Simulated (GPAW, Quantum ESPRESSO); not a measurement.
**Core-hole calculation of the Ag L₃ edge in Ag (Silver, Fm-3m)**

Aim: the Ag L₃ edge of Ag (Silver, Fm-3m) by two routes, a Lanczos recursion (XSpectra) and a sum over empty bands (GPAW), to see which features are robust.

Program: Quantum ESPRESSO 7.5. Level of theory: core-hole supercells, plane-wave PAW PBE (first program; GPAW 26.7.0 follows as the second). Results are calculated unless marked as measured.

Report form: the programs' logs are mostly left out.

## 1. The starting structure

It takes space group Fm-3m (No. 225, cubic). Conventional cell: a = 4.085 Å, b = 4.085 Å, c = 4.085 Å, α = 90.00°, β = 90.00°, γ = 90.00°. Ag has 12 Ag at 2.89 Å nearest.

## 2. Ground state of the crystal (Quantum ESPRESSO)

The ground state comes first: it tells whether the system has a gap, which decides how the excited electron is treated.

The PAW data sets are made with ld1.x, with reconstruction data.

Contents of scf.in:

```
&control
   calculation='scf', prefix='x', pseudo_dir='../pp', outdir='tmp', tprnfor=.true.
/
&system
   ibrav=0, nat=1, ntyp=1, nbnd=10
   ecutwfc=49, ecutrho=270
   occupations='smearing', smearing='mv', degauss=0.015
/
&electrons
   conv_thr=1.0e-08, electron_maxstep=120
   mixing_beta=0.5
/
ATOMIC_SPECIES
Ag3 1.0 Ag.pbe-n-kjpaw.UPF
CELL_PARAMETERS angstrom
  0.00000000 2.04275000 2.04275000
  2.04275000 0.00000000 2.04275000
  2.04275000 2.04275000 0.00000000
ATOMIC_POSITIONS crystal
Ag3  0.00000000 0.00000000 0.00000000
K_POINTS automatic
11 11 11 0 0 0
```

Run with:

```
OMP_NUM_THREADS=1 mpirun --oversubscribe --bind-to none -np 4 pw.x -nk 4 -in scf.in > scf.out
```

Elapsed: 2.5 s, on 4 MPI ranks of Arm Neoverse V1, shared host; peak memory 0.06 GiB.

Absorbing atoms carry a label of their own (element plus a letter or digit), as the spectrum program needs them as separate species.

The mesh shows no gap, so the system is treated as a metal and the core electron is put at the Fermi level (neutral cell).

## 3. Spectrum without a core hole, Ag atom 1 (Quantum ESPRESSO)

This cheap baseline ignores the attraction of the hole: it shows the absorber's empty states as they are in the ground state.

The absorber has 12 Ag at 2.89 Å (cuboctahedral, site symmetry m-3m).

Contents of xspectra.in:

```
&input_xspectra
   calculation='xanes_dipole', edge='L3'
   prefix='x', outdir='tmp', xiabs=1, xe0=13.1123
   xonly_plot=.false., x_save_file='xanes.sav'
   xniter=3000, xcheck_conv=20, xerror=0.005
   xcoordcrys=.false., xepsilon(1)=1, xepsilon(2)=0, xepsilon(3)=0
/
&plot
   xnepoint=201, xemin=-10, xemax=70, terminator=.true., cut_occ_states=.true.
   xgamma=1.2
/
&pseudos
   filecore='../Ag.wfc'
/
&cut_occ
   cut_desmooth=0.1, cut_stepl=0.05, cut_stepu=0.05, cut_ierror=1e-5
/
10 10 10 0 0 0
```

Run with:

```
OMP_NUM_THREADS=1 mpirun --oversubscribe --bind-to none -np 4 xspectra.x -nk 4 -in xspectra.in > xspectra.out
```

The job ended after 33 s (4 MPI ranks; peak memory 0.14 GiB).

The Ag L₃ spectrum, Ag atom 1, no core hole (energy from the energy zero of the input (xe0, at the border of filled and empty states); intensity scaled to a mean of 1 over the first 20 eV; the points at xe0, where the cut of filled states can leave a spike, are interpolated):

| E (eV) | intensity |
| --- | --- |
| -2.0 | 0.15 |
| -1.0 | 0.23 |
| 0.0 | 0.41 |
| 1.0 | 0.63 |
| 2.0 | 0.75 |
| 3.0 | 0.82 |
| 4.0 | 0.94 |
| 5.0 | 0.97 |
| 6.0 | 0.98 |
| 7.0 | 1.08 |
| 8.0 | 1.13 |
| 9.0 | 1.12 |
| 10.0 | 1.14 |
| 11.0 | 1.11 |
| 12.0 | 1.09 |
| 13.0 | 1.04 |
| 14.0 | 0.99 |
| 15.0 | 0.97 |
| 16.0 | 1.06 |
| 17.0 | 1.18 |
| 18.0 | 1.12 |
| 19.0 | 1.06 |
| 20.0 | 0.84 |
| 21.0 | 0.79 |
| 22.0 | 1.01 |
| 23.0 | 1.24 |
| 24.0 | 1.27 |
| 25.0 | 1.30 |
| 26.0 | 1.38 |
| 27.0 | 1.28 |
| 28.0 | 1.11 |
| 29.0 | 1.07 |
| 30.0 | 1.08 |
| 31.0 | 1.05 |
| 32.0 | 1.03 |

Main maxima below 30 eV (height): 9.6 eV (1.14), 16.8 eV (1.19) and 26.0 eV (1.38). At an L edge the dipole rule selects empty d and s states; the absorber's d shell is nominally full, so the onset shows only d character mixed into the empty bands.

## 4. Supercell without a hole, the energy reference (Quantum ESPRESSO)

The photon energy needs a difference of total energies, so the cell and mesh of the coming hole run are first run without a hole.

Contents of scf.in:

```
&control
   calculation='scf', prefix='x', pseudo_dir='../pp', outdir='tmp', tprnfor=.true.
/
&system
   ibrav=0, nat=8, ntyp=1, nbnd=54
   ecutwfc=49, ecutrho=270
   occupations='smearing', smearing='mv', degauss=0.015
/
&electrons
   conv_thr=8.0e-08, electron_maxstep=120
   mixing_beta=0.5
/
ATOMIC_SPECIES
Ag 1.0 Ag.pbe-n-kjpaw.UPF
CELL_PARAMETERS angstrom
  0.00000000 4.08550000 4.08550000
  4.08550000 0.00000000 4.08550000
  4.08550000 4.08550000 0.00000000
ATOMIC_POSITIONS crystal
Ag   0.00000000 0.00000000 0.00000000
Ag   0.00000000 0.00000000 0.50000000
Ag   0.00000000 0.50000000 0.00000000
Ag   0.50000000 0.00000000 0.00000000
Ag   0.00000000 0.50000000 0.50000000
Ag   0.50000000 0.00000000 0.50000000
Ag   0.50000000 0.50000000 0.00000000
Ag   0.50000000 0.50000000 0.50000000
K_POINTS automatic
6 6 6 0 0 0
```

Run with:

```
OMP_NUM_THREADS=1 mpirun --oversubscribe --bind-to none -np 4 pw.x -nk 4 -in scf.in > scf.out
```

The job ended after 39 s (4 MPI ranks; peak memory 0.16 GiB; 2.6 min of CPU time).

Reference energy: -1157274.875 eV with the cores included.

## 5. The atom with a core hole (Quantum ESPRESSO)

The frozen core must hold the hole, so the absorber gets a data set of its own.

Contents of Ag.pbe-n-kjpaw-2pch.ld1.in:

```
&input
   title='Ag', zed=47., rel=1, iswitch=3, dft='PBE',
   config='1s2 2s2 2p5 3s2 3p6 3d10 4s2 4p6 5s2 5p0 4d10'
/
&inputp
   file_pseudopw='Ag.pbe-n-kjpaw-2pch.UPF', author='',
   lpaw=.true.,
   pseudotype=3,
   lloc=-1,
   rcloc=2.4,
   which_augfun='PSQ',
   rmatch_augfun_nc=.true.,
   nlcc=.true.,
   new_core_ps=.true.,
   rcore=1.8,
   tm=.true.,
   zval=12,
   lgipaw_reconstruction=.true., use_paw_as_gipaw=.true.
/
6
5S  1  0  2.00  0.00  1.60  2.20  0.0
5S  1  0  0.00  6.50  1.60  2.20  0.0
5P  2  1  0.00  0.00  1.60  2.20  0.0
5P  2  1  0.00  6.00  1.60  2.20  0.0
4D  3  2  10.00  0.00  1.60  1.70  0.0
4D  3  2  0.00  0.03  1.60  1.70  0.0
```

Run with:

```
ld1.x < Ag.pbe-n-kjpaw-2pch.ld1.in > Ag.pbe-n-kjpaw-2pch.ld1.out
```

It took 0.86 s on 1 MPI rank; peak memory 0.13 GiB.

## 6. Supercell with XCH, Ag atom 1 (Quantum ESPRESSO)

The holes are 5.8 Å apart. The excited electron is kept in the cell, where it fills the lowest empty states and screens the hole.

scf.in: that of step 4 with these lines changed.

```diff
@@ -4,3 +4,3 @@
 &system
-   ibrav=0, nat=8, ntyp=1, nbnd=54
+   ibrav=0, nat=8, ntyp=2, nbnd=55
    ecutwfc=49, ecutrho=270
@@ -13,2 +13,3 @@
 ATOMIC_SPECIES
+Ag0 1.0 Ag.pbe-n-kjpaw-2pch.UPF
 Ag 1.0 Ag.pbe-n-kjpaw.UPF
@@ -19,3 +20,3 @@
 ATOMIC_POSITIONS crystal
-Ag   0.00000000 0.00000000 0.00000000
+Ag0  0.00000000 0.00000000 0.00000000
 Ag   0.00000000 0.00000000 0.50000000
```

Run with:

```
OMP_NUM_THREADS=1 mpirun --oversubscribe --bind-to none -np 4 pw.x -nk 4 -in scf.in > scf.out
```

It took 42 s on 4 MPI ranks; peak memory 0.17 GiB; 2.8 min of CPU time.

Energy with the hole: -1153877.619 eV, cores included.

## 7. Spectrum with XCH, Ag atom 1 (Quantum ESPRESSO)

The Lanczos recursion gives the spectrum without computing empty bands; each polarisation needs a run of its own on the full k mesh. xe0 is set between filled and empty states, and states below it are cut, here at the Fermi level, which holds the excited electron. The file of filecore holds the core orbital, taken from the hole-free data set.

xspectra.in: that of step 3 with these lines changed.

```diff
@@ -2,3 +2,3 @@
    calculation='xanes_dipole', edge='L3'
-   prefix='x', outdir='tmp', xiabs=1, xe0=13.1123
+   prefix='x', outdir='tmp', xiabs=1, xe0=13.1939
    xonly_plot=.false., x_save_file='xanes.sav'
@@ -17,2 +17,2 @@
 /
-10 10 10 0 0 0
+5 5 5 0 0 0
```

Run with:

```
OMP_NUM_THREADS=1 mpirun --oversubscribe --bind-to none -np 4 xspectra.x -nk 4 -in xspectra.in > xspectra.out
```

Wall time 1.8 min (4 MPI ranks); peak memory 0.12 GiB; 7 min of CPU time.

The Ag L₃ spectrum, Ag atom 1, excited-electron core hole (neutral cell) (energy from the energy zero of the input (xe0, at the border of filled and empty states); intensity scaled to a mean of 1 over the first 20 eV; the points at xe0, where the cut of filled states can leave a spike, are interpolated):

| E (eV) | intensity |
| --- | --- |
| -2.0 | 0.13 |
| -1.5 | 0.15 |
| -1.0 | 0.19 |
| -0.5 | 0.25 |
| 0.0 | 0.32 |
| 0.5 | 0.39 |
| 1.0 | 0.47 |
| 1.5 | 0.53 |
| 2.0 | 0.58 |
| 2.5 | 0.62 |
| 3.0 | 0.67 |
| 3.5 | 0.75 |
| 4.0 | 0.82 |
| 4.5 | 0.86 |
| 5.0 | 0.87 |
| 5.5 | 0.89 |
| 6.0 | 0.93 |
| 6.5 | 1.00 |
| 7.0 | 1.07 |
| 7.5 | 1.11 |
| 8.0 | 1.12 |
| 8.5 | 1.13 |
| 9.0 | 1.15 |
| 9.5 | 1.17 |
| 10.0 | 1.16 |
| 10.5 | 1.16 |
| 11.0 | 1.15 |
| 11.5 | 1.13 |
| 12.0 | 1.10 |
| 12.5 | 1.07 |
| 13.0 | 1.05 |
| 13.5 | 1.04 |
| 14.0 | 1.03 |
| 14.5 | 1.05 |
| 15.0 | 1.09 |
| 15.5 | 1.16 |
| 16.0 | 1.26 |
| 16.5 | 1.31 |
| 17.0 | 1.28 |
| 17.5 | 1.25 |
| 18.0 | 1.26 |
| 18.5 | 1.23 |
| 19.0 | 1.13 |
| 19.5 | 1.01 |
| 20.0 | 0.92 |
| 20.5 | 0.92 |
| 21.0 | 0.99 |
| 21.5 | 1.13 |
| 22.0 | 1.30 |
| 22.5 | 1.44 |
| 23.0 | 1.49 |
| 23.5 | 1.47 |
| 24.0 | 1.44 |
| 24.5 | 1.45 |
| 25.0 | 1.50 |
| 25.5 | 1.54 |
| 26.0 | 1.54 |
| 26.5 | 1.47 |
| 27.0 | 1.37 |
| 27.5 | 1.28 |
| 28.0 | 1.22 |
| 28.5 | 1.21 |
| 29.0 | 1.21 |
| 29.5 | 1.22 |
| 30.0 | 1.21 |
| 30.5 | 1.20 |
| 31.0 | 1.18 |
| 31.5 | 1.17 |
| 32.0 | 1.15 |

Main maxima below 30 eV (height): 9.6 eV (1.17), 16.4 eV (1.32), 23.2 eV (1.49) and 25.6 eV (1.55). 

## 8. The field without a hole (GPAW)

The second program starts from its own ground state, on the same cell and functional.

Contents of scf.py:

```python
import numpy as np
from ase import Atoms
from ase.parallel import parprint, paropen
from gpaw import GPAW, PW, FermiDirac, Mixer, MixerDif, setup_paths
from gpaw.test import gen
setup_paths.insert(0, '.')
gen('Ag', name='nch2p', xcname='PBE', corehole=(2, 1, 0), write_xml=True)
from gpaw.mpi import world
world.barrier()

atoms = Atoms('Ag',
    cell=[[0, 2.04275, 2.04275],
     [2.04275, 0, 2.04275],
     [2.04275, 2.04275, 0]],
    scaled_positions=[[0, 0, 0]],
    pbc=True)
atoms.calc = calc = GPAW(legacy_gpaw=True, mode=PW(500), xc='PBE', setups={0: 'nch2p'},
    kpts={'size': (10, 10, 10), 'gamma': True}, occupations=FermiDirac(0.05),
    charge=0, mixer=Mixer(0.1, 5, 50), maxiter=150,
    convergence={'density': 0.0001}, txt='scf.txt')
energy = atoms.get_potential_energy() + calc.get_reference_energy()
ef = calc.get_fermi_level()
out = dict(energy=energy, fermi=ef, forces=atoms.get_forces().tolist())
parprint(f'all-electron energy {energy:.4f} eV, Fermi level {ef:.4f} eV')
ev = np.array([[calc.get_eigenvalues(k, s) for k in range(len(calc.get_ibz_k_points()))] for s in range(calc.get_number_of_spins())])
out['homo'], out['lumo'], out['counts'] = ev[ev < ef].max(), ev[ev > ef].min(), sorted(set((ev < ef).sum((0, 2)).tolist()))
out['filled'] = (ev[:, 0] < ef).sum(1).tolist()
import json
with paropen('out.json', 'w') as f:
    json.dump(out, f)
```

Run with:

```
OMP_NUM_THREADS=1 mpirun -n 4 gpaw python scf.py
```

The mesh shows no gap, so the system is treated as a metal and the core electron is put at the Fermi level (neutral cell).

## 9. Spectrum without a core hole, Ag atom 1 (GPAW)

This cheap baseline ignores the attraction of the hole: it shows the absorber's empty states as they are in the ground state. The data set with a hole of occupation 0 only carries the core orbital.

Contents of xas.py:

```python
import numpy as np
from ase import Atoms
from ase.parallel import parprint, paropen
from gpaw import GPAW, PW, FermiDirac, Mixer, MixerDif, setup_paths
from gpaw.test import gen
setup_paths.insert(0, '.')
gen('Ag', name='nch2p', xcname='PBE', corehole=(2, 1, 0), write_xml=True)
from gpaw.mpi import world
world.barrier()

atoms = Atoms('Ag',
    cell=[[0, 2.04275, 2.04275],
     [2.04275, 0, 2.04275],
     [2.04275, 2.04275, 0]],
    scaled_positions=[[0, 0, 0]],
    pbc=True)
atoms.calc = calc = GPAW(legacy_gpaw=True, mode=PW(500), xc='PBE', setups={0: 'nch2p'},
    kpts={'size': (14, 14, 14), 'gamma': True}, occupations=FermiDirac(0.1),
    charge=0, mixer=Mixer(0.1, 5, 50), maxiter=150,
    convergence={'density': 0.0001}, txt='scf.txt')
energy = atoms.get_potential_energy() + calc.get_reference_energy()
ef = calc.get_fermi_level()
out = dict(energy=energy, fermi=ef, forces=atoms.get_forces().tolist())
parprint(f'all-electron energy {energy:.4f} eV, Fermi level {ef:.4f} eV')
ev = np.array([[calc.get_eigenvalues(k, s) for k in range(len(calc.get_ibz_k_points()))] for s in range(calc.get_number_of_spins())])
out['homo'], out['lumo'], out['counts'] = ev[ev < ef].max(), ev[ev > ef].min(), sorted(set((ev < ef).sum((0, 2)).tolist()))
out['filled'] = (ev[:, 0] < ef).sum(1).tolist()

from ase.units import Ha
from gpaw.xas import dipole_matrix_elements
nb = int(calc.get_number_of_electrons() / 2) + 14
top = nb
nscf = calc.fixed_density(kpts={'size': (13, 13, 13), 'gamma': True},
    convergence={'eigenstates': 1.0}, txt='nscf.txt')
nscf.diagonalize_full_hamiltonian(nbands=nb)
cell = atoms.cell.array
ops = [cell.T @ U.T @ np.linalg.inv(cell.T) for U in nscf.wfs.kd.symmetry.op_scc]
E = np.arange(-25, 34, 0.1)
fwhm = np.interp(E, [4, 25], [2.4, 3.5])
Y, X, zero, highest = 0, 0, 1e9, 1e9
for spin in range(nscf.get_number_of_spins()):
    wfs = nscf.wfs
    A = dipole_matrix_elements(wfs.setups[0])
    eps = np.zeros((wfs.kd.nibzkpts, nb))
    d = np.zeros((3, A.shape[1], wfs.kd.nibzkpts, nb), complex)
    for kpt in wfs.kpt_u:
        if kpt.s == spin and 0 in kpt.P_ani:
            eps[kpt.k] = kpt.eps_n * Ha
            d[:, :, kpt.k] = (kpt.weight * wfs.nspins / 2) ** 0.5 * np.inner(A, kpt.P_ani[0])
    world.sum(eps)
    world.sum(d)
    T = np.einsum('amkn,bmkn->abkn', d, d.conj()).real
    T = sum(np.einsum('ai,ijkn,bj->abkn', R, T, R) for R in ops) / len(ops)
    empty = eps > ef
    zero, highest = min(zero, eps[empty].min()), min(highest, eps[:, top - 1].min())
    lines = [(eps, T, empty)] if spin == 0 else lines + [(eps, T, empty)]
for eps, T, empty in lines:
    f = np.einsum('aakn->akn', T).reshape(3, -1)
    x = eps.ravel() - zero
    w = np.interp(x, E, fwhm) / 2.35482
    g = np.exp(-0.5 * ((E[:, None] - x) / w) ** 2) / (w * (2 * np.pi) ** 0.5)
    Y = Y + (f * empty.ravel()) @ g.T
    X = X + (f * ~empty.ravel()) @ g.T
out.update(E=E.round(2).tolist(), xas=Y.tolist(), xes=X.tolist(), zero=zero, valid=highest - zero, nk=len(eps), nb=nb)
for i in range(0, len(E), 10):
    parprint(f'{E[i]:7.2f}', *(f'{v:10.3e}' for v in Y[:, i]))
import json
with paropen('out.json', 'w') as f:
    json.dump(out, f)
```

Run with:

```
OMP_NUM_THREADS=1 mpirun -n 4 gpaw python xas.py
```

The Ag L₃ spectrum, Ag atom 1, no core hole (energy from the lowest empty level; intensity scaled to a mean of 1 over the first 20 eV):

| E (eV) | intensity |
| --- | --- |
| -2.0 | 0.03 |
| -1.5 | 0.09 |
| -1.0 | 0.19 |
| -0.5 | 0.35 |
| 0.0 | 0.54 |
| 0.5 | 0.69 |
| 1.0 | 0.77 |
| 1.5 | 0.79 |
| 2.0 | 0.79 |
| 2.5 | 0.78 |
| 3.0 | 0.81 |
| 3.5 | 0.86 |
| 4.0 | 0.92 |
| 4.5 | 0.96 |
| 5.0 | 0.96 |
| 5.5 | 0.95 |
| 6.0 | 0.95 |
| 6.5 | 0.98 |
| 7.0 | 1.03 |
| 7.5 | 1.08 |
| 8.0 | 1.12 |
| 8.5 | 1.14 |
| 9.0 | 1.15 |
| 9.5 | 1.15 |
| 10.0 | 1.15 |
| 10.5 | 1.15 |
| 11.0 | 1.14 |
| 11.5 | 1.12 |
| 12.0 | 1.10 |
| 12.5 | 1.08 |
| 13.0 | 1.05 |
| 13.5 | 1.01 |
| 14.0 | 0.97 |
| 14.5 | 0.95 |
| 15.0 | 0.95 |
| 15.5 | 0.98 |
| 16.0 | 1.03 |
| 16.5 | 1.11 |
| 17.0 | 1.17 |
| 17.5 | 1.20 |
| 18.0 | 1.18 |
| 18.5 | 1.10 |
| 19.0 | 0.99 |
| 19.5 | 0.88 |
| 20.0 | 0.80 |
| 20.5 | 0.76 |
| 21.0 | 0.77 |
| 21.5 | 0.84 |
| 22.0 | 0.95 |
| 22.5 | 1.08 |
| 23.0 | 1.22 |
| 23.5 | 1.32 |
| 24.0 | 1.40 |
| 24.5 | 1.44 |
| 25.0 | 1.45 |
| 25.5 | 1.44 |
| 26.0 | 1.41 |
| 26.5 | 1.36 |
| 27.0 | 1.29 |
| 27.5 | 1.21 |
| 28.0 | 1.13 |
| 28.5 | 1.06 |
| 29.0 | 1.01 |
| 29.5 | 0.99 |
| 30.0 | 0.98 |
| 30.5 | 0.99 |
| 31.0 | 1.00 |
| 31.5 | 1.02 |
| 32.0 | 1.03 |

Main maxima below 30 eV (height): 9.4 eV (1.15), 17.6 eV (1.20) and 25.0 eV (1.45). 

The same matrix elements for filled bands give the Ag L₃ emission of Ag atom 1 (ground-state approximation; energy from the lowest empty level, largest value 1):

| E (eV) | emission |
| --- | --- |
| -24.00 | 0.00 |
| -23.25 | 0.00 |
| -22.50 | 0.00 |
| -21.75 | 0.00 |
| -21.00 | 0.00 |
| -20.25 | 0.00 |
| -19.50 | 0.00 |
| -18.75 | 0.00 |
| -18.00 | 0.00 |
| -17.25 | 0.00 |
| -16.50 | 0.00 |
| -15.75 | 0.00 |
| -15.00 | 0.00 |
| -14.25 | 0.00 |
| -13.50 | 0.00 |
| -12.75 | 0.00 |
| -12.00 | 0.00 |
| -11.25 | 0.00 |
| -10.50 | 0.00 |
| -9.75 | 0.00 |
| -9.00 | 0.00 |
| -8.25 | 0.02 |
| -7.50 | 0.09 |
| -6.75 | 0.25 |
| -6.00 | 0.52 |
| -5.25 | 0.79 |
| -4.50 | 0.97 |
| -3.75 | 0.98 |
| -3.00 | 0.77 |
| -2.25 | 0.45 |
| -1.50 | 0.20 |
| -0.75 | 0.07 |
| 0.00 | 0.03 |
| 0.75 | 0.01 |
| 1.50 | 0.00 |
| 2.25 | 0.00 |
| 3.00 | 0.00 |

Emission maxima: -4.2 eV (1.00).

## 10. Supercell without a hole, the energy reference (GPAW)

Total energies of two programs can't be mixed, so the cell and mesh of GPAW's hole run get a reference energy of their own.

scf.py: that of step 8 with these lines changed.

```diff
@@ -10,10 +10,17 @@
 
-atoms = Atoms('Ag',
-    cell=[[0, 2.04275, 2.04275],
-     [2.04275, 0, 2.04275],
-     [2.04275, 2.04275, 0]],
-    scaled_positions=[[0, 0, 0]],
+atoms = Atoms('Ag8',
+    cell=[[0, 4.0855, 4.0855],
+     [4.0855, 0, 4.0855],
+     [4.0855, 4.0855, 0]],
+    scaled_positions=[[0, 0, 0],
+     [0, 0, 0.5],
+     [0, 0.5, 0],
+     [0.5, 0, 0],
+     [0, 0.5, 0.5],
+     [0.5, 0, 0.5],
+     [0.5, 0.5, 0],
+     [0.5, 0.5, 0.5]],
     pbc=True)
 atoms.calc = calc = GPAW(legacy_gpaw=True, mode=PW(500), xc='PBE', setups={0: 'nch2p'},
-    kpts={'size': (10, 10, 10), 'gamma': True}, occupations=FermiDirac(0.05),
+    kpts={'size': (5, 5, 5), 'gamma': True}, occupations=FermiDirac(0.1),
     charge=0, mixer=Mixer(0.1, 5, 50), maxiter=150,
```

Run with:

```
OMP_NUM_THREADS=1 mpirun -n 4 gpaw python scf.py
```

Reference energy: -1156805.329 eV with the cores included.

## 11. Spectrum with XCH, Ag atom 1 (GPAW)

The holes are 5.8 Å apart. The excited electron is kept in the cell, where it fills the lowest empty states and screens the hole. After the field has converged, empty bands are computed with the density fixed and the dipole matrix elements are summed.

xas.py: that of step 9 with these lines changed.

```diff
@@ -6,3 +6,3 @@
 setup_paths.insert(0, '.')
-gen('Ag', name='nch2p', xcname='PBE', corehole=(2, 1, 0), write_xml=True)
+gen('Ag', name='fch2p', xcname='PBE', corehole=(2, 1, 1), write_xml=True)
 from gpaw.mpi import world
@@ -10,11 +10,18 @@
 
-atoms = Atoms('Ag',
-    cell=[[0, 2.04275, 2.04275],
-     [2.04275, 0, 2.04275],
-     [2.04275, 2.04275, 0]],
-    scaled_positions=[[0, 0, 0]],
+atoms = Atoms('Ag8',
+    cell=[[0, 4.0855, 4.0855],
+     [4.0855, 0, 4.0855],
+     [4.0855, 4.0855, 0]],
+    scaled_positions=[[0, 0, 0],
+     [0, 0, 0.5],
+     [0, 0.5, 0],
+     [0.5, 0, 0],
+     [0, 0.5, 0.5],
+     [0.5, 0, 0.5],
+     [0.5, 0.5, 0],
+     [0.5, 0.5, 0.5]],
     pbc=True)
-atoms.calc = calc = GPAW(legacy_gpaw=True, mode=PW(500), xc='PBE', setups={0: 'nch2p'},
-    kpts={'size': (14, 14, 14), 'gamma': True}, occupations=FermiDirac(0.1),
-    charge=0, mixer=Mixer(0.1, 5, 50), maxiter=150,
+atoms.calc = calc = GPAW(legacy_gpaw=True, mode=PW(500), xc='PBE', setups={0: 'fch2p'},
+    kpts={'size': (5, 5, 5), 'gamma': True}, occupations=FermiDirac(0.1),
+    charge=-1, mixer=Mixer(0.1, 5, 50), maxiter=150,
     convergence={'density': 0.0001}, txt='scf.txt')
@@ -30,10 +37,9 @@
 from gpaw.xas import dipole_matrix_elements
-nb = int(calc.get_number_of_electrons() / 2) + 14
-top = nb
-nscf = calc.fixed_density(kpts={'size': (13, 13, 13), 'gamma': True},
-    convergence={'eigenstates': 1.0}, txt='nscf.txt')
-nscf.diagonalize_full_hamiltonian(nbands=nb)
+nb = int(calc.get_number_of_electrons() / 2) + 84
+top, nb = nb, nb + 8 + nb // 12
+nscf = calc.fixed_density(kpts={'size': (7, 7, 7), 'gamma': True}, nbands=nb,
+    convergence={'bands': top, 'eigenstates': 1e-5}, maxiter=60, txt='nscf.txt')
 cell = atoms.cell.array
 ops = [cell.T @ U.T @ np.linalg.inv(cell.T) for U in nscf.wfs.kd.symmetry.op_scc]
-E = np.arange(-25, 34, 0.1)
+E = np.arange(-6, 34, 0.1)
 fwhm = np.interp(E, [4, 25], [2.4, 3.5])
```

Run with:

```
OMP_NUM_THREADS=1 mpirun -n 4 gpaw python xas.py
```

[end of part 1 of 2]

[Logs are printed without paths, hosts, clocks, repeated set-up lines and the standing remarks that a program may print on its own settings, such as how far it seeks lower states.]

[Hosts, paths, dates, database ids (printed as entryN), source tags and the programs' standing remarks are cut or masked in the printed files.]

[Lists of maxima count a maximum above −3 eV only where it reaches 4 % of the highest in the window and stands out from its surroundings by 2 % of it (1.5 % where it reaches 55 %); shoulders and weaker maxima are passed over, and of the rest the first, up to two pre-edge ones and the few strongest are named.]
